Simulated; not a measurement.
# One crystal, many levels of theory: SnH5CN2Cl3 (CH(NH2)2SnCl3), part 2 of 2

Aim: the gap of SnH5CN2Cl3 (CH(NH2)2SnCl3) at several levels of theory on one structure, with the time that each takes.

Density functionals, hybrids and G0W0, plane waves, PAW. Known limits of the many-body steps: finite bands, screening cutoff and k mesh; no spin-orbit coupling in G0W0.

So far. Step 4 (HSE06 on the 4×4×4 mesh): Over mesh and listed points the gap is 3.071 eV, direct, at k = (0.500, 0.500, 0.500). HSE06 against PBE: 3.071 − 2.351 = +0.720 eV, with the same mesh, files and cutoff, and both edges at the same k points. Step 5 (G0W0@PBE, 4×4×4 mesh, 807 empty bands, screening to 150 …): Over 33 of 36 irreducible mesh points the G0W0 gap is 3.861 eV, direct, at k = (-0.500, -0.500, -0.500). The PBE gap of this run on the mesh is 2.351 eV.

The structure was built from a prototype and need not be the compound's stable phase.

In doubt: masses and optical values from hybrid runs of this build are listed as unsure (step 6), which bears on the screening that GW takes from such a start.

### Step 6. G0W0@HSE06, 4×4×4 mesh, 375 empty bands, screening to 90 eV

This step: G0W0 on HSE06, plane waves, PAW.

Input file input.yaml:

```yaml
crystal:
  lattice:
    - [5.7534106094, 0.0565224382, 0.5406424778]
    - [0.0565224382, 5.90242698, -0.0568665485]
    - [0.5406424778, -0.0568665485, 5.7531585966]
  atoms:
    - { symbol: C, position: [-0.0191334501, 0.9431655685, 0.0184933553] }
    - { symbol: H, position: [-0.0739214706, 0.7735878585, 0.0726635793] }
    - { symbol: "N", position: [0.8811961059, 0.0386980002, 0.8576262367] }
    - { symbol: "N", position: [0.1416099037, 0.0379622342, 0.1189826655] }
    - { symbol: H, position: [0.7609904345, 0.9535642949, -0.2176228289] }
    - { symbol: H, position: [0.2163219181, 0.9521680437, 0.2390893465] }
    - { symbol: H, position: [0.9293553354, 0.1943144251, 0.7901437977] }
    - { symbol: H, position: [0.2096843313, 0.1934640174, 1.071221361] }
    - { symbol: Sn, position: [0.4858416495, 0.492158811, 0.5139655596] }
    - { symbol: Cl, position: [0.4401893673, 0.5023865847, -0.0302046197] }
    - { symbol: Cl, position: [0.4967408958, -0.068976636, 0.5034459874] }
    - { symbol: Cl, position: [0.0299730751, 0.5030263699, 0.5592068357] }
kpoints:
  mp_grid: { grid: [4, 4, 4] }
hamiltonian:
  xc: hse06
scf:
  occupations: { method: fixed }
gw:
  n_empty_bands: 375
  ecut_chi: 90
  qp_bands: [v4, c4]
  qp_kpoints: band_edges
  screening: { model: contour_deformation }
```

On the command line:

```bash
dft run input.yaml --threads 3 --pin off --max-ram 92160MiB --backend cuda --events-out ev --progress --plain --runs-dir out --devices 1 --max-vram 13GiB  # rebuilt from the run's record
```

Numbers of over 12 decimals in the logs are rounded to 6 here.

Log:

```text
GPUs: using 1 of 1 available (devices: 1).
[...]
GPU FFT provider: cuFFT
GPU libraries: cuBLAS 13.8.2, cuFFT 12.4.0, cuSOLVER 12.3.4
Crystal: 12 atoms, lattice volume = 193.606 Å³
Basis set: ecut = 420 eV, 3787 PW (Γ)
Bands: 39, of which v1, the nominal top of the filled ones, is band 27 counted from 1 (26 counted from 0)
Symmetry: 1 space group operations
[...]
k-points: 36 of 64 (time reversal used)
[...]
0    30      7.8664    -7.3122    -3.6069   -11.5007  0.8035     8.4546     8.4480  root
     0    31      8.3090    -8.6854    -3.8399   -13.1904  0.7875     8.9840     8.9739  root
[...]
35    28      4.8700    -6.9964    -3.0921   -10.6174  0.8302     5.4017     5.3988  root
    35    29      5.1061    -7.6247    -3.1374   -11.3184  0.8274     5.6658     5.6624  root
    35    30      5.5095    -8.2527    -3.2201   -12.0886  0.8288     6.1295     6.1253  root
    35    31      6.2088    -8.4229    -3.5085   -13.3200  0.8235     7.6205     7.5973  root
[key lines of the parts left out:]
Free energy (F): -10373.749021 eV
Fermi energy:    1.799038 eV
```

Wall time 4.1 min (1 × NVIDIA H100 80GB HBM3 (shared by 6 runs) with 3 threads of AMD EPYC 7R13 (Zen 3), shared host); peak memory 3.5 GiB; 6.4 min of CPU time.

Numbers from this step:

```
bands summed                                    : 402
RPA ε∞ on this mesh (eigenvalues)               : 2.644, 2.980, 3.196
plane waves in the screening matrix             : 391
G0W0 gap over the corrected points              : 4.182 eV
k of the valence top                            : -0.5, -0.5, -0.5
k of the conduction bottom                      : -0.5, -0.5, -0.5
starting gap on the mesh                        : 3.071 eV
Z at the valence top                            : 0.8119
Z at the conduction bottom                      : 0.8302
least direct G0W0 gap over the corrected points : 4.182 eV
```

Over 24 of 36 irreducible mesh points the G0W0 gap is 4.182 eV, direct, at k = (-0.500, -0.500, -0.500). The HSE06 gap of this run on the mesh is 3.071 eV. The two states that bound the G0W0 gap lie that far apart at the start, so the correction of the gap is 4.182 − 3.071 = +1.111 eV. G0W0@HSE06 against G0W0@PBE with 834 bands: 4.182 − 3.861 = +0.321 eV. The runs also differ in empty bands (807 and 375) and screening cutoff (eV) (150.0 and 90), so how much of this comes from the start alone is not known.

### Step 7. All levels together

Each gap is the least one over the points named; times are wall times on shared hosts, not benchmarks. A G0W0 time includes the run's own self-consistent start. Runs with listed points see these and the mesh alone, so an edge that moves elsewhere is missed. Rows marked * are further runs, not shown as steps, whose inputs differ from the G0W0 step on the same start in the columns given; solver thresholds can differ too. Symmetry makes (0.500, 0.500, 0.500) and (-0.500, -0.500, -0.500) one point.

```
     level   mesh       files, cutoff  bands summed, screening                            points  gap (eV)               valence top         conduction bottom  least direct gap (eV)     time
       PBE  4×4×4  soft_2 PAW, 420 eV                        -                     mesh and path     2.351     (0.500, 0.500, 0.500)     (0.500, 0.500, 0.500)                  2.351    9.9 s
   PBE+SOC  4×4×4  soft_2 PAW, 420 eV                        -            mesh and listed points     2.240     (0.500, 0.500, 0.500)     (0.500, 0.500, 0.500)                  2.240    9.4 s
     HSE06  4×4×4  soft_2 PAW, 420 eV                        -            mesh and listed points     3.071     (0.500, 0.500, 0.500)     (0.500, 0.500, 0.500)                  3.071     46 s
 G0W0@PBE*  4×4×4  soft_2 PAW, 420 eV               231, 60 eV    all 36 irreducible mesh points     3.683  (-0.500, -0.500, -0.500)  (-0.500, -0.500, -0.500)                  3.683     76 s
  G0W0@PBE  4×4×4  soft_2 PAW, 420 eV              834, 150 eV  33 of 36 irreducible mesh points     3.861  (-0.500, -0.500, -0.500)  (-0.500, -0.500, -0.500)                  3.861  5.7 min
G0W0@HSE06  4×4×4  soft_2 PAW, 420 eV               402, 90 eV  24 of 36 irreducible mesh points     4.182  (-0.500, -0.500, -0.500)  (-0.500, -0.500, -0.500)                  4.182  4.1 min
```

### Step 8. Outcome

| Property | Result |
| --- | --- |
| PBE, over mesh and path | 2.351 eV |
| PBE+SOC, over mesh and listed points | 2.240 eV |
| HSE06, over mesh and listed points | 3.071 eV |
| G0W0@PBE (834 bands, 4×4×4), over 33 of 36 irreducible mesh points | 3.861 eV |
| G0W0@HSE06, over 24 of 36 irreducible mesh points | 4.182 eV |
| known limits | finite bands, screening cutoff and k mesh; no spin-orbit coupling in G0W0 |

In words: The rows run from 2.240 eV (PBE+SOC) to 4.182 eV (G0W0@HSE06). They differ in bands and screening cutoff of G0W0 and the points over which the gap was sought as well as in level, so only pairs that share these are like for like. PBE+SOC against PBE: 2.240 − 2.351 = −0.111 eV, with the same mesh, set of files (read in its fully relativistic form for the spin-orbit run) and cutoff, and both edges at the same k points. The spin-orbit run sees mesh and listed points alone, so its gap is an upper bound: the coupling can move an edge off these points, the more so as this crystal has no centre of inversion, and the change over the zone, its sign included where it is small, is not known. HSE06 against PBE: 3.071 − 2.351 = +0.720 eV, with the same mesh, files and cutoff, and both edges at the same k points. G0W0@PBE (834 bands, 4×4×4) moves the gap of its own start on the mesh by 3.861 − 2.351 = +1.510 eV, between the same two levels. Both edges that PBE shows over mesh and path lie at k points where levels were corrected. Levels at other points were not corrected, so a lower G0W0 gap elsewhere in the zone is not ruled out. G0W0@HSE06 moves the gap of its own start on the mesh by 4.182 − 3.071 = +1.111 eV, between the same two levels. Both edges that HSE06 shows over mesh and listed points lie at k points where levels were corrected. Levels at other points were not corrected, so a lower G0W0 gap elsewhere in the zone is not ruled out. What spin-orbit coupling does to the G0W0 levels was not computed, so no sum with the G0W0 gap is formed. For G0W0@PBE: from 231 bands and 60 eV to 834 bands and 150 eV the gap moves by 3.861 − 3.683 = +0.178 eV; bands and screening cutoff rise together, so their parts are not told apart. Two runs can't test a law of convergence, so the limit is not known. The other G0W0 rows are shown at one basis each (402 bands), so their distance from the limit is not known here. The G0W0 runs are scalar-relativistic. No pair of G0W0 runs that differ in the mesh alone is shown (4×4×4 is a supercell whose nearest images lie 23 Å apart), so the error from the mesh is not known here. G0W0 is shown with one set of atomic data (soft_2 PAW), so the error from the files is not known here.

[Paths, hosts, dates, memory and timing lines, banners, echoed tables and standing remarks are left out of the program output.]

[Logs are printed without paths, hosts, clocks, repeated set-up lines and the standing remarks that a program may print on its own settings, such as how far it seeks lower states.]

[Runs of the session that timed out or met a known fault of the program may be left out.]

[Cells called generated may have been cut or substituted from an entry of the Crystallography Open Database or the Materials Project.]

[Hosts, paths, dates, database ids (printed as entryN), source tags and the programs' standing remarks are cut or masked in the printed files.]

[Where an RPA ε∞ is given, it is that of the G0W0 mesh and is not shown converged in it. Names of k-points follow the symmetry that the program found, which can be lower than the space group named. Band edges on a path are those of the sampled points; other points can move an edge, and change direct to indirect where valleys lie close.]

[Hybrid gaps are those of their k-mesh and are not shown converged in it.]
